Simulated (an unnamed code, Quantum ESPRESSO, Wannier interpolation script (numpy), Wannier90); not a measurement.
# Do two codes agree on the Hall response of 1 ML Ni on Rh(111), fcc site, 1 substrate layers?, part 2 of 2

The same cell of 1 ML Ni on Rh(111), fcc site, 1 substrate layers goes through two programs. Which numbers are robust?

unnamed code, and Quantum ESPRESSO with Wannier90; PBEsol, plane waves, spinors with spin–orbit coupling; Wannier interpolation.

So far. Step 4 (Berry-phase sums): On the meshes from coarse to fine the spin Hall component z:xy at 200 K reads 0.161, 0.313 and 0.229 (hbar/e) e²/h. The last step changes it by about 37 %, so the sum is not converged. Step 5 (SCF on spinors, Quantum ESPRESSO): The run ends ferromagnetic, in the typed pattern.

## Step 9: Berry-phase sums

The same sums are made on Wannier90's model.

A script takes Wannier90's subspace and gauge as they are, with no iterations of its own, and reads the exact spin matrices. Pairs of states closer than 0.02 eV are damped in the spin and orbital sums (the key broadening serves the optics alone). Meshes are rounded to multiples of the Wannier mesh, and the results are averaged over the point group, which imposes its zeros and equalities. The key l_leaves_out drops the listed p shells from the orbital operator. The cell holds 16.1 Å along the normal, vacuum included. Logs give S/cm of that cell; tables and results give the sheet's conductance, and components with a current or field along the normal have no meaning. The axis is that of the majority spin, which the programs print as a positive magnetization.

berry.in reads:

```
seed = w
model = wannier90
reduce_mesh = true
fermi_energy = 1.28144
temperature = 200
threads = 2
electrons = 19
moments = 0.000 0.000 0.798  -0.000 0.000 0.950
meshes = 54 54 1  114 114 1  168 168 1
outer_window = -5.53 41.51
frozen_window = -5.53 4.28
l_leaves_out = 2 5  # p shells of the metals
broadening = 0.2
plane = -0.5 -0.5 -0.0  1 0 0  0 1 0
plane_points = 61
node_window = 0.2
node_mesh = 14
```

Started as:

```bash
$ python berry.py berry.in
```

It took 41 s on 2 threads of Arm Neoverse N1, shared host; peak memory 0.59 GiB; 70 s of CPU time.

The model follows the run's bands within 1.5 eV of the Fermi energy to 11 meV r.m.s. and 98 meV at worst, inside the 50 and 400 meV that were set as limits.

On the meshes from coarse to fine the Hall conductance at 200 K reads 0.776, 0.658 and 0.781 e²/h. The last step changes it by about 16 %, so the sum is not converged.

On the meshes from coarse to fine the spin Hall component z:xy at 200 K reads 0.389, 0.423 and 0.412 (hbar/e) e²/h. The last step changes it by about 3 %, so at the Fermi energy the sum has settled for this model.

## Step 10: The two chains compared

Potentials: norm-conserving in the unnamed code, norm-conserving in Quantum ESPRESSO (the same PseudoDojo files). Cutoffs 1070 and 1129.3 eV, self-consistent meshes 9×9×1 and 9×9×1, smearing 0.05 and 0.05 eV.

```
                                              quantity  unnamed  Quantum ESPRESSO
                          Hall conductivity, xy (e²/h)     0.86             0.781
                spin Hall conductivity ((hbar/e) e²/h)    0.229             0.412
miss along the path near the Fermi energy, r.m.s. (eV)  0.03302            0.0108
```

The runs together. The anomalous Hall conductivity by shift of the Fermi energy, zero at the neutral filling:

```
shift of the Fermi energy (eV)  unnamed (e²/h)  Quantum ESPRESSO (e²/h)
                         -1.50          -0.45                   -0.777
                         -1.35          0.676                    0.016
                         -1.20          -1.97                    -2.12
                         -1.05           1.17                     0.11
                         -0.95          -1.06                    -1.72
                         -0.80         -0.994                    -1.65
                         -0.65         -0.949                    -1.08
                         -0.50          -1.64                    -2.98
                         -0.35         -0.098                    -1.69
                         -0.20          -1.15                    -1.56
                         -0.05          0.105                    0.139
                          0.00           0.86                    0.781
                          0.05          0.617                     1.18
                          0.20          0.035                     1.27
                          0.35           2.47                     4.22
                          0.50           2.80                     2.82
                          0.65          0.545                    0.626
                          0.80         -0.523                   -0.733
                          0.95         -0.042                   -0.148
                          1.05          0.216                    0.163
                          1.20          0.732                    0.738
                          1.35           1.75                     1.74
                          1.50           1.22                     1.23
```

## Step 11: Results

| Property | Result |
| --- | --- |
| Hall conductivity, xy, the unnamed code | 0.86 e²/h |
| Hall conductivity, xy, Quantum ESPRESSO | 0.781 e²/h |
| spin Hall conductivity, the unnamed code | 0.229 (hbar/e) e²/h |
| spin Hall conductivity, Quantum ESPRESSO | 0.412 (hbar/e) e²/h |

**Reading.** The Hall conductivities, 0.86 and 0.781, differ by 9.2 % of the larger, which lies inside the last mesh step of the sums (0.12), so no difference between the programs is shown. The spin Hall conductivities, 0.229 and 0.412, differ by 44 % of the larger, more than the last mesh step of either sum. The cause can lie in the models or in the self-consistent states themselves; these runs don't tell which. In doubt for the unnamed code: the Hall value (not converged in the mesh; a trial orbital is missing at some k-point) and the spin Hall value (not converged in the mesh; on the coarsest mesh the averaging over the point group removed a part that isn't small against it; a trial orbital is missing at some k-point). A shift of the Fermi energy by ±0.1 eV moves the largest component of the unnamed-code model between -0.529 and 0.962 e²/h, so doping, disorder or another functional can change it much. In doubt for Quantum ESPRESSO: the Hall value (not converged in the mesh) and the spin Hall value (on the coarsest mesh the averaging over the point group removed a part that isn't small against it; on a common mesh the model from a second program gives 0.229 against 0.412 for one component). Over the scan the two curves (xy) lie furthest apart at a shift of 0.35 eV (2.47 against 4.22), which is 34 % of the larger curve's peak. Both models are summed by one script on like meshes, so this tests the states and the Wannier functions, not the sum. The spin operators differ too: projected for the unnamed code, exact for Quantum ESPRESSO. The self-consistent runs give net moments of 1.73 and 1.73 μB a cell. In the results only the spin Hall component with the spin along the moments is given; where spin–orbit splittings are small, it also hangs on the damping of close pairs (0.02 eV here). Only the intrinsic part is computed; wherever there are carriers, scattering adds side-jump and skew parts of either sign. The typed magnetic state was kept; it was not shown to be the lowest, and a real sample may order otherwise. The atoms were not relaxed.

[Logs and program files are shortened in this print: banners, set-up blocks, solver, clock and traceback lines can be left out without a mark of their own.]

[Logs are printed without paths, hosts, clocks, repeated set-up lines and the standing remarks that a program may print on its own settings, such as how far it seeks lower states.]

[Hosts, paths, dates, database ids (printed as entryN), source tags and the programs' standing remarks are cut or masked in the printed files.]

[Where a cell is said to come from a database of computed structures, the database is the Materials Project.]

[Lattice constants of own cells that a recipe calls measured were typed without a cited source.]

[This study's Quantum ESPRESSO runs used version 7.5.]
